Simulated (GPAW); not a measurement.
```cif
data_sb4h
_symmetry_space_group_name_H-M 'P 1'
_symmetry_Int_Tables_number 1
_cell_length_a 9.0000
_cell_length_b 9.0000
_cell_length_c 23.3430
_cell_angle_alpha 90.000
_cell_angle_beta 90.000
_cell_angle_gamma 90.000
_cell_volume 1890.78
loop_
_atom_site_label
_atom_site_type_symbol
_atom_site_fract_x
_atom_site_fract_y
_atom_site_fract_z
_atom_site_occupancy
Sb1 Sb 0.50000 0.50000 0.05890 1
Sb2 Sb 0.50000 0.50000 0.17671 1
Sb3 Sb 0.50000 0.50000 0.29452 1
Sb4 Sb 0.50000 0.50000 0.41233 1
H5 H 0.50000 0.50000 0.48179 1
H6 H 0.50000 0.50000 0.51821 1
Sb7 Sb 0.50000 0.50000 0.58767 1
Sb8 Sb 0.50000 0.50000 0.70548 1
Sb9 Sb 0.50000 0.50000 0.82329 1
Sb10 Sb 0.50000 0.50000 0.94110 1
_calc_subject 'Settings that the conductance of H2 in line between two Sb chains needs'
_calc_method 'GPAW LCAO, PAW setups; Landauer transmission from Green's functions with principal layers (ASE), zero bias (and 1 further level or step)'
_calc_program 'GPAW 26.7.0'
_calc_settings_of_one_run 'DZP basis, PBE, grid spacing 0.2 Å, smearing width 0.1 eV, energies (-2, 2, 0.05) eV, broadening 0.0001 eV, 1×1×3 SCF mesh, 20 k-points along the leads, period 5.5 Å, temperature 200 K, bias (0.1, 0.2, 0.5, 1, 1.5, 2) V'
_calc_cost '18 runs, 6.8 min in all on 1 thread of Arm Neoverse V2, shared host (the runs of this entry)'
_calc_notes 'The geometry was built from estimated bond lengths and not relaxed, so the numbers describe this model structure. Spin-orbit coupling is left out, which matters for the heavy atoms here. The currents use the zero-bias T(E) throughout, which holds only while the bias is small against the distance to the nearest feature.'
_calc_conductance_at_the_base_settings '1.57 G₀'
_calc_range_over_the_k_points_along_the_lead_2_to_30 '1.57 to 1.66 G₀'
_calc_range_over_the_smearing_0p01_to_0p4_ev '1.47 to 1.57 G₀'
_calc_range_over_the_grid_spacing_0p14_to_0p3_a '1.57 to 1.57 G₀'
_calc_range_over_the_broadening_1p0e_6_to_0p05_ev '1.16 to 1.57 G₀'
```

```cif
data_si10n
_symmetry_space_group_name_H-M 'P 1'
_symmetry_Int_Tables_number 1
_cell_length_a 9.0000
_cell_length_b 9.0000
_cell_length_c 23.1148
_cell_angle_alpha 90.000
_cell_angle_beta 90.000
_cell_angle_gamma 90.000
_cell_volume 1872.30
loop_
_atom_site_label
_atom_site_type_symbol
_atom_site_fract_x
_atom_site_fract_y
_atom_site_fract_z
_atom_site_occupancy
Si1 Si 0.50000 0.50000 0.04759 1
Si2 Si 0.50000 0.50000 0.14277 1
Si3 Si 0.50000 0.50000 0.23794 1
Si4 Si 0.50000 0.50000 0.33312 1
Si5 Si 0.50000 0.50000 0.42830 1
N6 N 0.50000 0.50000 0.50000 1
Si7 Si 0.50000 0.50000 0.57170 1
Si8 Si 0.50000 0.50000 0.66688 1
Si9 Si 0.50000 0.50000 0.76206 1
Si10 Si 0.50000 0.50000 0.85723 1
Si11 Si 0.50000 0.50000 0.95241 1
_calc_subject 'A Si chain with one N atom in line: converging a transmission'
_calc_method 'GPAW LCAO, PAW setups; Landauer transmission from Green's functions with principal layers (ASE), zero bias (and 1 further level or step)'
_calc_program 'GPAW 26.7.0'
_calc_settings_of_one_run 'DZP basis, PBE, grid spacing 0.18 Å, smearing width 0.1 eV, energies (-2, 2, 0.05) eV, broadening 0.0001 eV, 1×1×4 SCF mesh, 17 k-points along the leads, period 6.6 Å, temperature 200 K, bias (0.1, 0.2, 0.5, 1, 1.5, 2) V'
_calc_cost '16 runs, 9.9 min in all on 1 thread of Arm Neoverse V2, shared host (the runs of this entry)'
_calc_notes 'The geometry was built from estimated bond lengths and not relaxed, so the numbers describe this model structure. The run had no spin polarisation, so a magnetic state, which chains and small molecules with open shells often have, wasn’t tested. The currents use the zero-bias T(E) throughout, which holds only while the bias is small against the distance to the nearest feature.'
_calc_conductance_at_the_base_settings '2.11 G₀'
_calc_range_over_the_energy_step_0p0125_to_0p2_ev '2.11 to 2.11 G₀'
_calc_range_over_the_k_points_along_the_lead_2_to_30 '2.10 to 2.13 G₀'
_calc_range_over_the_broadening_1p0e_6_to_0p05_ev '1.34 to 2.11 G₀'
_calc_range_over_the_k_points_along_the_junction_cell_1_to_6 '2.02 to 2.12 G₀'
```

[Logs are printed without paths, hosts, clocks, repeated set-up lines and the standing remarks that a program may print on its own settings, such as how far it seeks lower states.]

[Hosts, paths, dates, database ids (printed as entryN), source tags and the programs' standing remarks are cut or masked in the printed files.]
